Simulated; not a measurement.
# From PBEsol to G0W0: BeS (honeycomb bilayer)

Aim: the quasiparticle gap of BeS (honeycomb bilayer), starting from PBEsol.

Method: PBEsol, then G0W0 on it, plane waves, PAW.

## 1. Set-up

The cell holds 4 atoms: 2 Be and 2 S. Its edges and angles: a = 3.428 Å, b = 3.428 Å, c = 29.600 Å, α = 90.0°, β = 90.0°, γ = 120.0°. Regions: layer 1 (BeS-hc), 2 atoms (1 Be and 1 S); layer 2 (BeS-hc), 2 atoms (1 Be and 1 S). Vacuum lies along c.

The structure was relaxed with PBEsol-D3(BJ). The runs that relaxed it are not among those shown. The default PAW set here is soft_2. Its files were made with PBE. The Coulomb interaction is cut off across the vacuum.

## 2. Bands along the symmetry lines

Levels along a band path and on the mesh show where this functional puts the band edges.

This step: DFT, PBEsol, plane waves, PAW.

The input, input.yaml:

```yaml
crystal:
  lattice:
    - [3.4279533215, 0.0, 0.0]
    - [-1.7139766608, 2.9686946594, 0.0]
    - [0.0, 0.0, 29.6]
  atoms:
    - { symbol: Be, position: [0.3333333333, 0.6666666667, 0.4498590518] }
    - { symbol: S, position: [0.6666666667, 0.3333333333, 0.4460647777] }
    - { symbol: Be, position: [0.6666666667, 0.3333333333, 0.5462707596] }
    - { symbol: S, position: [0.0, 0.0, 0.5539352223] }
  periodic: [true, true, false]
kpoints:
  mp_grid: { grid: [6, 6, 1] }
  band_path:
    path:
      - [0, 0, 0]
      - [0.5, 0, 0]
      - [0.3333333333333, 0.3333333333333, 0]
      - [0, 0, 0]
    npoints: 10
hamiltonian:
  xc: pbesol
scf:
  occupations: { method: fermi_dirac, width: 0.02 }
  n_extra_bands: 5
output:
  eigenvalues: true
  write_density: true
  write_potential: true
  elf: true
  volumetric_format: npy
```

Started as:

```bash
> dft run input.yaml --threads 4 --pin off --max-ram 17510MiB --backend cpu --events-out ev --progress --plain --runs-dir out
```

Numbers of over 12 decimals in the logs are rounded to 6 here.

Output:

```text
scf.n_extra_bands = 5 over 8 filled bands (N_el = 16.0): the run solves 13 bands
Engine: dft, aarch64-unknown-linux-gnu
Pseudopotentials: kind: paw
Pseudopotential: Be, paw, valence charge 2, recommended cutoff 420 eV (normal), Be.paw
Pseudopotential: S, paw, valence charge 6, recommended cutoff 420 eV (normal), S.paw
Functional definition: PBEsol
  exchange = pbesol_x
  correlation = pbesol_c
Crystal: 4 atoms, lattice volume = 301.226 Å³
Basis set: ecut = 420 eV, 5847 PW (Γ)
Bands: 13, of which v1, the nominal top of the filled ones, is band 8 counted from 1 (7 counted from 0)
Symmetry: 6 space group operations
Space group: P3m1 (ITA 156), of the structure as read, at distance tolerance 6.7e-5 Å
k-points: 7 of 36 (time reversal used)
Non-local potential: Be, projectors of the file, l = 0: 2, l = 1: 2, l = 2: 1
Non-local potential: S, projectors of the file, l = 0: 2, l = 1: 2, l = 2: 2
PAW form: soft (Blöchl's): semilocal exchange-correlation on the pseudo side does not see the compensation charge
PAW frozen core: Be, regenerated for the run's functional, and the local potential with it (the file was generated under x = pbe(κ = 0.804, μ = 0.219515), c = pbe(β = 0.066725))
PAW frozen core: S, regenerated for the run's functional, and the local potential with it (the file was generated under x = pbe(κ = 0.804, μ = 0.219515), c = pbe(β = 0.066725))
PAW one-centre angular grid: Be, 110 points (default); XC on 64 Gauss nodes
PAW one-centre angular grid: S, 110 points (default); XC on 64 Gauss nodes
Initial density: superposition of atomic densities (neutral atoms: chi_scale 0, normalization atom), corrected by the library's trained network
Initial wavefunctions: pseudopotential atomic-orbital guess
Functional: x = pbesol(κ = 0.804, μ = 0.123457), c = pbesol(β = 0.046)
SCF iter   1: F=—  HF=-1953.787482 eV  |F-HF|=—  |Δ(HF+E_count)|=         —  Δρ=1.95e-3  dr2=2.51e-2  ethr=1.77e-3  ⟨swp⟩=17.1  Hψ=1113  notcnv=0
preconditioner: auto → none  [insulator: Δε(μ)=3.399 eV  Ē_g=10.726 eV  σ=0.020 eV  W_gap=1.00  n_scr=14 (ndim 8)  ℏωp=8.6 eV  f_vac=0.745  D(μ)=0.00/eV (n_scr^D=0)  ε∞_Penn≈1.6]
SCF iter   2: F=—  HF=-1953.782661 eV  |F-HF|=—  |Δ(HF+E_count)|=   4.82e-3  Δρ=7.02e-4  dr2=6.27e-3  ethr=1.57e-4  ⟨swp⟩=4.1  Hψ=291  notcnv=0  defer=7
SCF iter   3: F=—  HF=-1953.783085 eV  |F-HF|=—  |Δ(HF+E_count)|=   4.24e-4  Δρ=5.09e-4  dr2=6.05e-3  ethr=3.92e-5  ⟨swp⟩=4.1  Hψ=188  notcnv=0  defer=7
SCF iter   4: F=—  HF=-1953.782130 eV  |F-HF|=—  |Δ(HF+E_count)|=   9.55e-4  Δρ=2.19e-4  dr2=1.65e-4  ethr=3.78e-5  ⟨swp⟩=3.4  Hψ=202  notcnv=0  defer=7
SCF iter   5: F=—  HF=-1953.782358 eV  |F-HF|=—  |Δ(HF+E_count)|=   2.28e-4  Δρ=6.17e-5  dr2=4.57e-5  ethr=1.03e-6  ⟨swp⟩=3.9  Hψ=224  notcnv=0  defer=7
SCF iter   6: F=—  HF=-1953.782313 eV  |F-HF|=—  |Δ(HF+E_count)|=   4.48e-5  Δρ=2.76e-5  dr2=2.45e-6  ethr=2.85e-7  ⟨swp⟩=2.6  Hψ=135  notcnv=0  defer=7
SCF iter   7: F=—  HF=-1953.782316 eV  |F-HF|=—  |Δ(HF+E_count)|=   2.98e-6  Δρ=7.02e-6  dr2=5.59e-7  ethr=1.53e-8  ⟨swp⟩=3.6  Hψ=177  notcnv=0  defer=7
SCF iter   8: F=-1953.782316 eV  HF=-1953.782316 eV  |F-HF|=8.97e-9  |Δ(HF+E_count)|=   8.96e-8  Δρ=1.64e-6  dr2=1.63e-8  ethr=6.25e-10  ⟨swp⟩=11.9  Hψ=473  notcnv=0
SCF 1 converged in 8 iterations: F = -1953.782316 eV  dr2 = 1.63e-8
  greatest PAW one-centre occupation: 0.847 electrons in one spin orbital (limit 2), on the S atom at site 1 (counted from 0), in its partial waves of l = 0
NSCF: frozen V_eff on 31 k-points
WARN: The output density's exchange-correlation potential varies sharply where the density is thin. Do not read a vacuum level from v_tot or v_xc, or from such a field of the output density. On a cell that repeats whose density bears no net charge and no dipole along the vacuum's axis use v_es (v_loc + v_h of the components); under efield.dipole_correction with no amplitude use v_es + v_field, which holds any externa [...]
SCF converged after 8 iterations
Free energy (F): -1953.782316 eV
Harris-Foulkes:  -1953.782316 eV  (|F-HF|=8.97e-9)
Internal energy: -1953.782316 eV  (E = F + TS)
E sigma→0 (E₀):  -1953.782316 eV
Fermi energy:    -4.715031 eV
--- Per-component energies (eV) ---
  E_band       = -179.240235
  E_kinetic    = 254.643114
  E_local      = -12821.644734  (includes V_loc(G=0)·N_el)
  E_nonlocal   = 66.499211
  E_hartree    = 6274.841242
  E_xc         = -230.866975
  E_vxc        = -215.501877  (∫ρ·V_xc dr)
  E_paw        = -1283.132967  (= ΣΔE_a)
  E_vpaw       = -12.921672  (= ΣTr[D̂ρ^β])
  E_aug_tail   = 0.000002  (compensation charges beyond the density's cutoff)
  E_ewald      = 5785.735830
  E_core_change = 0.142961  (= ΣΔE_core)
  E_smearing   = -0.000000  (= −TS)
  E_closure    = 0.000000  (closes the sum)
  Σ components = -1953.782316   (vs F -1953.782316, Δ=0.00e0)
--- Band table (eV; the first three rows and the last of 7) ---
  k-point 0: bands = [... 4 lower, -7.6747, -7.6506, -6.7651, -6.7651, -1.6432 (-1.6433°), -0.6156 (-0.6156°?), -0.6156 (-0.6156°?), -0.5172, ... 1 higher]
  k-point 1: bands = [... 4 lower, -8.1444, -8.0419, -7.3152, -7.2181, -1.3152 (-1.3152°), -0.8715 (-0.8718°), -0.4588 (-0.4602°), 0.2086, ... 1 higher]
  k-point 2: bands = [... 4 lower, -8.8582, -8.6264, -7.9167, -6.7781, -2.0342, -1.6253, -0.6660, -0.3811, ... 1 higher]
  k-point 6: bands = [... 4 lower, -10.1614, -10.1349, -7.3659, -6.4602, -2.8349, -1.5482, 1.0447, 1.6952, ... 1 higher]
  ° read free of the cell's end (the report's vacuum.weakly_bound_levels)
  °? not known for the slab's own: over its row's bound_up_to_ev there, or no deeper under its free states than its continued_xc_part_ev in size
```

The job ended after 2.6 s (4 threads of Arm Neoverse V1, shared host; peak memory 0.45 GiB).

Numbers from this step:

```yaml
filled_bands: 8
gap: 3.496 eV
valence_top_at: K
conduction_bottom_at: M
least_direct_gap: 3.625 eV
cell_height: 29.60 Å
thickness_between_outer_atoms: 3.193 Å
ionisation_potential_top_face: 6.969 eV
electron_affinity_top_face: 3.473 eV
```

Over mesh and path the gap is 3.496 eV, from k = (0.333, 0.333, 0.000) to k = (0.500, 0.000, 0.000). The least direct gap found is 3.625 eV, at k = (0.333, 0.333, 0.000). The program's warnings for this run: xc potential rough in thin density.

Electronic bands along the path, in eV, zero at the top of the highest nominally filled band; v1 is the highest filled band, c1 the lowest empty one:

```tsv
point	v4	v3	v2	v1	c1	c2	c3	c4
Γ	-1.21	-1.19	-0.30	-0.30	4.82	5.84	5.84	5.94
halfway	-2.41	-2.07	-1.13	-0.59	4.94	5.39	5.95	6.54
M	-2.69	-1.74	-1.34	-0.19	3.50	4.61	5.04	5.78
halfway	-3.47	-2.57	-1.15	-0.09	3.65	4.98	6.09	7.19
K	-3.70	-3.67	-0.91	0.00	3.63	4.91	7.50	8.16
halfway	-2.62	-2.31	-1.68	-0.44	5.36	5.81	6.15	6.80
Γ	-1.21	-1.19	-0.30	-0.30	4.82	5.84	5.84	5.94
```

Electrostatic potential energy in the ca plane at fractional y = 0.333, with atoms of S and Be within 0.2 Å of it. With pseudopotentials it is smooth inside the atoms' cores, unlike the true potential.

Ten even steps from '0' (-40 eV) to '9' (1 eV), each cell a mean:
```
99999999999999999999754689998777899999999999
99999999999999999998400168987313799999999999
99999999999999999997101048985000589999999999
99999999999999999997200048985101689999999999
99999999999999999998621379987646899999999999
99999999999999999999877789998878899999999999
99999999999999999999888889999877899999999999
99999999999999999999888889999877899999999999
99999999999999999999888889999888899999999999
```
Columns run along c (16.0 Å, from fractional 0.18 to 0.72 of the cell; values clipped at the 3rd and 97th percentile), rows up along a (3.4 Å). Atoms in or near the plane, at fractional coordinates: S at (0.45, 0.67), Be at (0.55, 0.67).

ELF in the ca plane at fractional y = 0.333, with atoms of S and Be within 0.2 Å of it. It is the smooth field of the valence electrons, not physical close to the nuclei.

Values, 5 rows by 16 columns, each cell a mean:
```
0.00 0.00 0.00 0.00 0.00 0.06 0.48 0.81 0.79 0.34 0.38 0.53 0.21 0.02 0.00 0.00
0.00 0.00 0.00 0.00 0.00 0.13 0.64 0.66 0.47 0.48 0.06 0.05 0.07 0.01 0.00 0.00
0.00 0.00 0.00 0.00 0.00 0.07 0.50 0.81 0.78 0.36 0.36 0.49 0.20 0.02 0.00 0.00
0.00 0.00 0.00 0.00 0.00 0.01 0.12 0.45 0.50 0.13 0.58 0.74 0.44 0.06 0.00 0.00
0.00 0.00 0.00 0.00 0.00 0.01 0.10 0.41 0.47 0.12 0.58 0.74 0.45 0.06 0.00 0.00
```
Columns run along c (16.0 Å, from fractional 0.18 to 0.72 of the cell), rows up along a (3.4 Å). Atoms in or near the plane, at fractional coordinates: S at (0.45, 0.67), Be at (0.55, 0.67).

## 3. The quasiparticle correction

G0W0 replaces the xc potential by a self-energy built once from the orbitals of the start. Levels are corrected in the window of bands that the input names, at points of the mesh.

This step: G0W0 on PBEsol, plane waves, PAW.

input.yaml, the sections that differ from step 2:

```yaml
kpoints:
  mp_grid: { grid: [6, 6, 1] }
scf:
  occupations: { method: fixed }
  convergence: { dr2_threshold: 1.0e-10 }
gw:
  n_empty_bands: 444
  ecut_chi: 75.0
  qp_bands: [v2, c2]
  qp_kpoints: band_edges
  screening: { model: contour_deformation }
# crystal, hamiltonian: as in step 2
# output: removed
```

Output:

```text
[...]
Crystal: 4 atoms, lattice volume = 301.226 Å³
Basis set: ecut = 420 eV, 5847 PW (Γ)
Bands: 12, of which v1, the nominal top of the filled ones, is band 8 counted from 1 (7 counted from 0)
Symmetry: 6 space group operations
[...]
k-points: 7 of 36 (time reversal used)
[...]
SCF iter   1: F=—  HF=-1953.787993 eV  |F-HF|=—  |Δ(HF+E_count)|=         —  Δρ=1.96e-3  dr2=2.53e-2  ethr=1.77e-3  ⟨swp⟩=7.6  Hψ=632  notcnv=0  defer=14
[...]
SCF iter  10: F=-1953.782316 eV  HF=-1953.782316 eV  |F-HF|=3.32e-11  |Δ(HF+E_count)|=  2.23e-10  Δρ=9.87e-8  dr2=6.00e-11  ethr=1.00e-12  ⟨swp⟩=14.0  Hψ=902  notcnv=0
SCF 1 converged in 10 iterations: F = -1953.782316 eV  dr2 = 6.00e-11
[...]
NSCF: frozen V_eff on 7 k-points
G₀W₀ screening: q 1/7
[... further progress lines ...]
SCF converged after 10 iterations
Free energy (F): -1953.782316 eV
[...]
Internal energy: -1953.782316 eV  (E = F + TS)
E sigma→0 (E₀):  -1953.782316 eV
Fermi energy:    -6.460177 eV
[...]
--- Band table (eV; the first three rows and the last of 7) ---
  k-point 0: bands = [... 4 lower, -7.6748, -7.6506, -6.7651, -6.7651, -1.6433 (-1.6435°), -0.6157, -0.6157, -0.5176]
  k-point 1: bands = [... 4 lower, -8.1445, -8.0419, -7.3152, -7.2181, -1.3154 (-1.3154°), -0.8717 (-0.8720°), -0.4589, 0.2083]
  k-point 2: bands = [... 4 lower, -8.8583, -8.6265, -7.9167, -6.7781, -2.0343, -1.6255, -0.6661, -0.3811]
  k-point 6: bands = [... 4 lower, -10.1614, -10.1348, -7.3660, -6.4602, -2.8350, -1.5482, 1.0446, 1.6951]
  ° read free of the cell's end (the report's vacuum.weakly_bound_levels)
--- G₀W₀: contour deformation, 6 samples at zero and on the imaginary axis and 2 off it, 36 q-points, 444 empty bands' worth ---
  eigenvalues of the whole cell's RPA ε∞ on this k-mesh (on a slab, of 1 + 4πα/V) = 1.1606, 1.8601, 1.8601; static W/v taken at q = 0 is 0.678754
  bands read: the sum over 452 bands ends inside a degenerate multiplet in 1 slot, whose members it reads at an even weight; the widest, k=0: bands 452 to 453 (counted from 1) at 1/2 each
  gw.qp_kpoints: band_edges: 7 of 7 stored k-points solved, in 1 pass; an edge of the gap read off the rows below is read off those points alone
    ik  band        ε_KS         Σx   Σc(E_QP)       V_xc       Z   E_QP_lin       E_QP  E_QP is
     0     7     -6.7651   -18.6291     1.9866   -15.5147  0.7824    -7.9107    -7.8930  root
     0     8     -6.7651   -18.6291     1.9866   -15.5147  0.7824    -7.9107    -7.8930  root
     0     9     -1.6433    -3.8205    -2.6398    -7.0955  0.8469    -1.0034    -1.0081  root
     0    10     -0.6157    -6.1829    -4.0072   -11.6041  0.7966     0.8303     0.7984  root
     1     7     -7.3152   -16.7962     2.1595   -13.4049  0.7653    -8.5765    -8.5469  root
     1     8     -7.2181   -18.4125     2.0922   -15.1667  0.7786    -8.3914    -8.3716  root
     1     9     -1.3154    -5.2321    -3.3764    -9.6439  0.8179    -0.2653    -0.2799  root
     1    10     -0.8717    -4.2122    -2.9703    -8.0800  0.8329     0.0363     0.0258  root
     2     7     -7.9167   -18.2930     2.3158   -14.7750  0.7717    -9.1430    -9.1189  root
     2     8     -6.7781   -17.1243     2.0224   -13.9157  0.7690    -7.9890    -7.9643  root
     2     9     -2.0343    -5.2501    -3.6089    -9.8670  0.8032    -1.0115    -1.0263  root
     2    10     -1.6255    -5.7992    -3.7470   -10.6911  0.8035    -0.4618    -0.4806  root
     3     7     -7.8040   -16.8052     2.1086   -13.5101  0.7635    -9.0180    -8.9905  root
     3     8     -6.6538   -16.9888     1.9750   -13.8412  0.7693    -7.8503    -7.8264  root
     3     9     -2.9640    -5.1023    -3.3773    -9.4109  0.8083    -2.0217    -2.0328  root
     3    10     -1.8485    -6.0184    -3.6675   -10.8220  0.8050    -0.6946    -0.7124  root
     4     7     -8.1427   -17.9824     2.3335   -14.4363  0.7693    -9.3814    -9.3553  root
     4     8     -6.8956   -17.0244     2.0445   -13.7825  0.7685    -8.1187    -8.0930  root
     4     9     -1.1022    -5.1088    -3.8271    -9.9419  0.7916    -0.0766    -0.0963  root
     4    10     -0.6481    -5.2881    -3.5537    -9.8498  0.8039     0.3764     0.3599  root
     5     7     -7.8758   -16.6220     2.1183   -13.3119  0.7628    -9.0965    -9.0677  root
     5     8     -6.5390   -17.3541     1.9897   -14.1961  0.7699    -7.7304    -7.7073  root
     5     9     -2.5569    -4.8735    -3.5634    -9.3944  0.8030    -1.5864    -1.5994  root
     5    10     -1.3411    -5.0555    -3.7094    -9.7700  0.7989    -0.3206    -0.3361  root
     6     7     -7.3660   -17.1762     1.9458   -14.0852  0.7696    -8.5334    -8.5111  root
     6     8     -6.4602   -17.3992     2.0345   -14.1851  0.7689    -7.6638    -7.6398  root
     6     9     -2.8350    -4.3364    -3.6387    -8.9255  0.8037    -1.8718    -1.8845  root
     6    10     -1.5482    -4.9988    -3.7409    -9.7491  0.7988    -0.5238    -0.5388  root
```

The job ended after 2.8 min (4 threads; peak memory 4 GiB).

This step gave:

- bands summed: 452
- plane waves in the screening matrix: 479
- q-points in the mesh: 36
- G0W0 gap over the corrected points: 5.607 eV
- k of the valence top: 0.3333, 0.3333, 0
- k of the conduction bottom: 0, -0.5, 0
- starting gap on the mesh: 3.496 eV
- Z at the valence top: 0.7689
- Z at the conduction bottom: 0.8083
- least direct G0W0 gap over the corrected points: 5.755 eV

Over all 7 irreducible mesh points the G0W0 gap is 5.607 eV, from k = (0.333, 0.333, 0.000) to k = (0.000, -0.500, 0.000). The PBEsol gap of this run on the mesh is 3.496 eV. The two states that bound the G0W0 gap lie that far apart at the start, so the correction of the gap is 5.607 − 3.496 = +2.111 eV.

Labels follow the order of the start: v1 is the top filled band, c1 the lowest empty one; levels that stay degenerate share a row, the window can cut a multiplet, doubted levels are not marked in this list, bands outside the window were not corrected, and the list may be a part of the corrected levels. The levels before and after the correction (eV, zero at the valence-band top of each column):

```tsv
	conduction bottom	valence top
Kohn-Sham	3.50	0.00
G0W0	5.61	0.00
```

```tsv
	level	occupation	energy (eV)
Kohn-Sham	(0 -0.5 0) v2	2	-1.344
Kohn-Sham	(0 -0.5 0) v1	2	-0.194
Kohn-Sham	(0 -0.5 0) c1	0	3.496
Kohn-Sham	(0 -0.5 0) c2	0	4.612
Kohn-Sham	(0.333 0.333 0) v2	2	-0.906
Kohn-Sham	(0.333 0.333 0) v1	2	0.000
Kohn-Sham	(0.333 0.333 0) c1	0	3.625
Kohn-Sham	(0.333 0.333 0) c2	0	4.912
G0W0	(0 -0.5 0) v2	2	-1.351
G0W0	(0 -0.5 0) v1	2	-0.187
G0W0	(0 -0.5 0) c1	0	5.607
G0W0	(0 -0.5 0) c2	0	6.927
G0W0	(0.333 0.333 0) v2	2	-0.871
G0W0	(0.333 0.333 0) v1	2	0.000
G0W0	(0.333 0.333 0) c1	0	5.755
G0W0	(0.333 0.333 0) c2	0	7.101
```

The parts of the quasiparticle energy for the two states that bound the G0W0 gap, in eV on the run's own scale (QP = start + Σx + Σc − Vxc, with Σc at the quasiparticle energy):

```tsv
edge	k	band	start	Σx	Σc	Vxc	Z	QP
valence top	(0.333, 0.333, 0.000)	8	−6.460	−17.399	2.034	−14.185	0.769	−7.640
conduction bottom	(0.000, -0.500, 0.000)	9	−2.964	−5.102	−3.377	−9.411	0.808	−2.033
```

(Continued in part 2 of 2.)

[Paths, hosts, dates, memory and timing lines, banners, echoed tables and standing remarks are left out of the program output.]

[Logs are printed without paths, hosts, clocks, repeated set-up lines and the standing remarks that a program may print on its own settings, such as how far it seeks lower states.]

[Runs of the session that timed out or met a known fault of the program may be left out.]

[Cells called generated may have been cut or substituted from an entry of the Crystallography Open Database or the Materials Project.]

[Hosts, paths, dates, database ids (printed as entryN), source tags and the programs' standing remarks are cut or masked in the printed files.]
